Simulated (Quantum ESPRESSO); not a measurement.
# Carriers in Cd2SeS (invented, CuAu-ordered zincblende type)

How do electrons and holes move in Cd2SeS (invented, CuAu-ordered zincblende type)? Find the band edges, their curvature and the transport coefficients against doping.

Program: Quantum ESPRESSO 7.5. Level of theory: DFT PBE, scalar-relativistic, plane waves, GBRV ultrasoft pseudopotentials. Results are calculated unless marked as measured.

### 1. Starting point

The structure is tetragonal, space group P-4m2 (No. 115). Conventional cell: a = 4.238 Å, b = 4.238 Å, c = 5.993 Å, α = 90.00°, β = 90.00°, γ = 90.00°. S has 4 Cd at 2.60 Å nearest. Nearest to Se lie 4 Cd at 2.60 Å. Nearest to Cd lie 2 S at 2.60 Å and 2 Se at 2.60 Å. Farther neighbours and most contacts between anions are not listed.

### 2. A first look on a coarse mesh

A cheap first run: it tells metal from semiconductor and sets the mesh and the occupations of what follows.

The input, probe.in:

```
&CONTROL
  calculation = 'scf'
  prefix      = 'x'
  outdir      = './tmp'
  pseudo_dir  = './pseudo'
  tprnfor     = .true.
  tstress     = .true.
  verbosity   = 'high'
/
&SYSTEM
  ibrav       = 0
  nat         = 4
  ntyp        = 3
  ecutwfc     = 40.0
  ecutrho     = 240.0
  occupations = 'smearing'
  smearing    = 'gaussian'
  degauss     = 0.01
/
&ELECTRONS
  conv_thr         = 1.0d-07
  mixing_beta      = 0.7
  electron_maxstep = 100
/
ATOMIC_SPECIES
 S      32.0600  S.upf
 Se     78.9710  Se.upf
 Cd    112.4140  Cd.upf
CELL_PARAMETERS angstrom
     4.237620000    0.000000000    0.000000000
     0.000000000    4.237620000    0.000000000
     0.000000000    0.000000000    5.992900000
ATOMIC_POSITIONS crystal
 S      0.000000000   0.000000000   0.000000000
 Se     0.500000000   0.500000000   0.500000000
 Cd     0.000000000   0.500000000   0.250000000
 Cd     0.500000000   0.000000000   0.750000000
K_POINTS automatic
 4 4 4 0 0 0
```

Started as:

```sh
OMP_NUM_THREADS=1 mpirun -n 4 pw.x -nk 4 -in probe.in > probe.out
```

What it wrote:

```text
Program PWSCF v.7.5

     This program is part of the open-source Quantum ESPRESSO suite
     for quantum simulation of materials; please cite
         "P. Giannozzi et al., J. Phys.:Condens. Matter 21 395502 (2009);
         "P. Giannozzi et al., J. Phys.:Condens. Matter 29 465901 (2017);
         "P. Giannozzi et al., J. Chem. Phys. 152 154105 (2020);
     in publications or presentations arising from this work. More details at

     Message from routine setup:
     using ibrav=0 with symmetry is DISCOURAGED, use correct ibrav instead

     G-vector sticks info
     --------------------
     sticks:   dense  smooth     PW     G-vecs:    dense   smooth      PW
     Sum        1225     805    241                45695    24729    4129

     Using Slab Decomposition

     bravais-lattice index     =            0
     lattice parameter (alat)  =       8.0079  a.u.
     unit-cell volume          =     726.2358 (a.u.)^3
     number of atoms/cell      =            4
     number of atomic types    =            3
     number of electrons       =        36.00
     number of Kohn-Sham states=           22
     kinetic-energy cutoff     =      40.0000  Ry
     charge density cutoff     =     240.0000  Ry
     scf convergence threshold =      1.0E-07
     mixing beta               =       0.7000
     number of iterations used =            8  plain     mixing
     Exchange-correlation= SLA  PW   PBE  PBE
                           (   1   4   3   4   0   0   0)

     celldm(1)=   8.007941  celldm(2)=   0.000000  celldm(3)=   0.000000
     celldm(4)=   0.000000  celldm(5)=   0.000000  celldm(6)=   0.000000

     crystal axes: (cart. coord. in units of alat)
               a(1) = (   1.000000   0.000000   0.000000 )
               a(2) = (   0.000000   1.000000   0.000000 )
               a(3) = (   0.000000   0.000000   1.414214 )

     reciprocal axes: (cart. coord. in units 2 pi/alat)
               b(1) = (  1.000000  0.000000  0.000000 )
               b(2) = (  0.000000  1.000000  0.000000 )
               b(3) = (  0.000000  0.000000  0.707107 )

     PseudoPot. # 1 for S  read from file:
     ./pseudo/S.upf
     Pseudo is Ultrasoft + core correction, Zval =  6.0
     Using radial grid of  907 points,  6 beta functions with:
                l(1) =   0
                l(2) =   0
                l(3) =   1
                l(4) =   1
                l(5) =   2
                l(6) =   2
     Q(r) pseudized with  8 coefficients,  rinner =    1.300   1.300   1.300
                                                       1.300   1.300

     PseudoPot. # 2 for Se read from file:
     ./pseudo/Se.upf
     Pseudo is Ultrasoft + core correction, Zval =  6.0
     Using radial grid of  877 points,  6 beta functions with:
                l(1) =   0
                l(2) =   0
                l(3) =   1
                l(4) =   1
                l(5) =   2
                l(6) =   2
     Q(r) pseudized with  8 coefficients,  rinner =    1.300   1.300   1.300
                                                       1.300   1.300

     PseudoPot. # 3 for Cd read from file:
     ./pseudo/Cd.upf
     Pseudo is Ultrasoft + core correction, Zval = 12.0
     Using radial grid of  889 points,  6 beta functions with:
                l(1) =   0
                l(2) =   0
                l(3) =   1
                l(4) =   1
                l(5) =   2
                l(6) =   2
     Q(r) pseudized with  6 coefficients,  rinner =    1.000   1.000   1.000
                                                       1.000   1.000

     atomic species   valence    mass     pseudopotential
     S                 6.00    32.06000     S ( 1.00)
     Se                6.00    78.97100     Se( 1.00)
     Cd               12.00   112.41400     Cd( 1.00)

      8 Sym. Ops. (no inversion) found

                                    s                        frac. trans.

      isym =  1     identity

 cryst.   s( 1) = (     1          0          0      )
                  (     0          1          0      )
                  (     0          0          1      )

 cart.    s( 1) = (  1.0000000  0.0000000  0.0000000 )
                  (  0.0000000  1.0000000  0.0000000 )
                  (  0.0000000  0.0000000  1.0000000 )

      isym =  2     180 deg rotation - cart. axis [0,0,1]

 cryst.   s( 2) = (    -1          0          0      )
                  (     0         -1          0      )
                  (     0          0          1      )

 cart.    s( 2) = ( -1.0000000  0.0000000  0.0000000 )
                  (  0.0000000 -1.0000000  0.0000000 )
                  (  0.0000000  0.0000000  1.0000000 )

      isym =  3     180 deg rotation - cart. axis [1,1,0]

 cryst.   s( 3) = (     0          1          0      )
                  (     1          0          0      )
                  (     0          0         -1      )

 cart.    s( 3) = (  0.0000000  1.0000000  0.0000000 )
                  (  1.0000000  0.0000000  0.0000000 )
                  (  0.0000000  0.0000000 -1.0000000 )

      isym =  4     180 deg rotation - cart. axis [1,-1,0]

 cryst.   s( 4) = (     0         -1          0      )
                  (    -1          0          0      )
                  (     0          0         -1      )

 cart.    s( 4) = (  0.0000000 -1.0000000  0.0000000 )
                  ( -1.0000000  0.0000000  0.0000000 )
                  (  0.0000000  0.0000000 -1.0000000 )

      isym =  5     inv. 180 deg rotation - cart. axis [0,1,0]

 cryst.   s( 5) = (     1          0          0      )
[...]
cart.    s( 5) = (  1.0000000  0.0000000  0.0000000 )
[...]
isym =  6     inv. 180 deg rotation - cart. axis [1,0,0]

 cryst.   s( 6) = (    -1          0          0      )
[...]
cart.    s( 6) = ( -1.0000000  0.0000000  0.0000000 )
[...]
isym =  7     inv.  90 deg rotation - cart. axis [0,0,-1]

 cryst.   s( 7) = (     0          1          0      )
                  (    -1          0          0      )
                  (     0          0         -1      )

 cart.    s( 7) = (  0.0000000 -1.0000000  0.0000000 )
                  (  1.0000000  0.0000000  0.0000000 )
                  (  0.0000000  0.0000000 -1.0000000 )

      isym =  8     inv.  90 deg rotation - cart. axis [0,0,1]

 cryst.   s( 8) = (     0         -1          0      )
                  (     1          0          0      )
                  (     0          0         -1      )

 cart.    s( 8) = (  0.0000000  1.0000000  0.0000000 )
                  ( -1.0000000  0.0000000  0.0000000 )
[...]
4.4297   4.6258   8.4980   8.5507  11.3568  11.5489

     occupation numbers
[...]
1.0000   1.0000   0.0000   0.0000   0.0000   0.0000

          k = 0.0000-0.5000-0.3536 (  3076 PWs)   bands (ev):

[...]
occupation numbers
[...]
k = 0.2500 0.2500 0.0000 (  3087 PWs)   bands (ev):

[...]
occupation numbers
[...]
k = 0.2500 0.2500 0.1768 (  3106 PWs)   bands (ev):

[...]
occupation numbers
[...]
k = 0.2500 0.2500-0.3536 (  3108 PWs)   bands (ev):

[...]
occupation numbers
[...]
k = 0.2500-0.5000 0.0000 (  3106 PWs)   bands (ev):

[...]
occupation numbers
[...]
k = 0.2500-0.5000 0.1768 (  3114 PWs)   bands (ev):

[...]
occupation numbers
[...]
k = 0.2500-0.5000-0.3536 (  3112 PWs)   bands (ev):

[...]
occupation numbers
[...]
k =-0.5000-0.5000 0.0000 (  3144 PWs)   bands (ev):

[...]
occupation numbers
[...]
1.0000   1.0000   0.0000   0.0000   0.0000   0.0000

          k =-0.5000-0.5000 0.1768 (  3100 PWs)   bands (ev):

    -6.8894  -6.3444  -2.3125  -2.3125  -2.2997  -2.2297  -2.1945  -2.1945
    -2.0581  -2.0581  -1.6485  -1.6425   1.3388   1.3388   3.2391   3.2693
     3.2747   3.2747   9.2118   9.4667   9.7651   9.7651

     occupation numbers
     1.0000   1.0000   1.0000   1.0000   1.0000   1.0000   1.0000   1.0000
     1.0000   1.0000   1.0000   1.0000   1.0000   1.0000   1.0000   1.0000
     1.0000   1.0000   0.0000   0.0000   0.0000   0.0000

          k =-0.5000-0.5000-0.3536 (  3128 PWs)   bands (ev):

    -6.8899  -6.3451  -2.3327  -2.3110  -2.3110  -2.2667  -2.1460  -2.1460
    -2.0972  -2.0972  -1.5805  -1.5733   1.3797   1.3797   3.0593   3.1060
     3.1089   3.1089  10.3343  10.3663  10.3663  10.8542

     occupation numbers
     1.0000   1.0000   1.0000   1.0000   1.0000   1.0000   1.0000   1.0000
     1.0000   1.0000   1.0000   1.0000   1.0000   1.0000   1.0000   1.0000
     1.0000   1.0000   0.0000   0.0000   0.0000   0.0000

     the Fermi energy is     5.6827 ev

!    total energy              =    -297.32564550 Ry
     estimated scf accuracy    <       0.00000008 Ry
     smearing contrib. (-TS)   =      -0.00000005 Ry
     internal energy E=F+TS    =    -297.32564545 Ry

     The total energy is F=E-TS. E is the sum of the following terms:
     one-electron contribution =     -81.30588001 Ry
     hartree contribution      =      67.10895423 Ry
     xc contribution           =    -116.99026551 Ry
     ewald contribution        =    -166.13845417 Ry

     convergence has been achieved in   8 iterations

     negative rho (up, down):  4.008E-02 0.000E+00

     Forces acting on atoms (cartesian axes, Ry/au):

     atom    1 type  1   force =     0.00000000    0.00000000    0.00000000
     atom    2 type  2   force =     0.00000000    0.00000000    0.00000000
     atom    3 type  3   force =     0.00000000    0.00000000   -0.02435107
     atom    4 type  3   force =     0.00000000    0.00000000    0.02435107
     The non-local contrib.  to forces
     atom    1 type  1   force =     0.00000000    0.00000000    0.00000000
     atom    2 type  2   force =     0.00000000    0.00000000    0.00000000
     atom    3 type  3   force =     0.00000000    0.00000000   -0.02654416
     atom    4 type  3   force =     0.00000000    0.00000000    0.02654416
     The ionic contribution  to forces
     atom    1 type  1   force =    -0.00000000   -0.00000000   -0.00000000
     atom    2 type  2   force =    -0.00000000   -0.00000000    0.00000000
     atom    3 type  3   force =    -0.00000000   -0.00000000    0.00000000
     atom    4 type  3   force =    -0.00000000   -0.00000000    0.00000000
     The local contribution  to forces
     atom    1 type  1   force =     0.00000000   -0.00000000    0.00000000
     atom    2 type  2   force =     0.00000000    0.00000000    0.00000000
     atom    3 type  3   force =     0.00000000    0.00000000   -0.00252018
     atom    4 type  3   force =     0.00000000    0.00000000    0.00252018
     The core correction contribution to forces
[...]
The Hubbard contrib.    to forces
     atom    1 type  1   force =     0.00000000    0.00000000    0.00000000
     atom    2 type  2   force =     0.00000000    0.00000000    0.00000000
     atom    3 type  3   force =     0.00000000    0.00000000    0.00000000
     atom    4 type  3   force =     0.00000000    0.00000000    0.00000000
     The SCF correction term to forces
     atom    1 type  1   force =    -0.00000000    0.00000000    0.00000000
     atom    2 type  2   force =    -0.00000000   -0.00000000    0.00000000
     atom    3 type  3   force =     0.00000000   -0.00000000   -0.00001010
     atom    4 type  3   force =     0.00000000    0.00000000    0.00001010

     Total force =     0.034438     Total SCF correction =     0.000014

     Computing stress (Cartesian axis) and pressure

     negative rho (up, down):  4.008E-02 0.000E+00
          total   stress  (Ry/bohr**3)                   (kbar)     P=       22.07
   0.00015529   0.00000000   0.00000000           22.84        0.00        0.00
   0.00000000   0.00015529   0.00000000            0.00       22.84        0.00
   0.00000000   0.00000000   0.00013945            0.00        0.00       20.51

     kinetic stress (kbar)   9411.41      0.00      0.00
                                0.00   9411.41      0.00
                                0.00      0.00   9406.32

     local   stress (kbar)    242.26      0.00      0.00
                                0.00    242.26      0.00
                                0.00      0.00    248.94

     nonloc. stress (kbar)    714.52     -0.00      0.00
                               -0.00    714.52      0.00
                                0.00      0.00    711.45

     hartree stress (kbar)   4531.51     -0.00     -0.00
                               -0.00   4531.51      0.00
                               -0.00      0.00   4530.45

     exc-cor stress (kbar)  12223.53      0.00      0.00
                                0.00  12223.53      0.00
                                0.00      0.00  12223.41

     corecor stress (kbar) -15882.82     -0.00     -0.00
                               -0.00 -15882.82      0.00
                               -0.00      0.00 -15882.48

     ewald   stress (kbar) -11217.57      0.00      0.00
                                0.00 -11217.57      0.00
                                0.00      0.00 -11217.57

     hubbard stress (kbar)      0.00      0.00      0.00
                                0.00      0.00      0.00
                                0.00      0.00      0.00

     DFT-D   stress (kbar)      0.00      0.00      0.00
[...]
XDM     stress (kbar)      0.00      0.00      0.00
[...]
dft-nl  stress (kbar)      0.00      0.00      0.00
                                0.00      0.00      0.00
                                0.00      0.00      0.00

     TS-vdW  stress (kbar)      0.00      0.00      0.00
                                0.00      0.00      0.00
                                0.00      0.00      0.00

     MDB     stress (kbar)      0.00      0.00      0.00
                                0.00      0.00      0.00
                                0.00      0.00      0.00

     3D-RISM stress (kbar)      0.00      0.00      0.00
                                0.00      0.00      0.00
                                0.00      0.00      0.00

     Writing all to output data dir ./tmp/x.save/ :
     XML data file, charge density, pseudopotentials, collected wavefunctions

   JOB DONE.
```

It took 16 s on 4 MPI ranks of Arm Neoverse N1, shared host; peak memory 0.11 GiB; 63 s of CPU time.

A gap read on the k-mesh alone can miss the band edges.

Numbers from this step:

- free energy: -4045.3215 eV
- energy per atom: -1011.3304 eV
- volume per atom: 26.90 Å³
- pressure: 2.206 GPa
- gap on the ground-state mesh: 0.7978 eV

Force by atom:

| atom | x (eV/Å) | y (eV/Å) | z (eV/Å) | size |
| --- | --- | --- | --- | --- |
| S1 | 0.000 | 0.000 | 0.000 | 0.000 |
| Se2 | 0.000 | 0.000 | 0.000 | 0.000 |
| Cd3 | 0.000 | 0.000 | -0.626 | 0.626 |
| Cd4 | 0.000 | 0.000 | 0.626 | 0.626 |

The cell starts compressed (2.2 GPa), and the mesh shows a gap of 0.80 eV.

[end of part 1 of 7]

[Launcher and loader lines and one remark on files are left out of these logs.]

[Logs are printed without paths, hosts, clocks, repeated set-up lines and the standing remarks that a program may print on its own settings, such as how far it seeks lower states.]

[Hosts, paths, dates, database ids (printed as entryN), source tags and the programs' standing remarks are cut or masked in the printed files.]
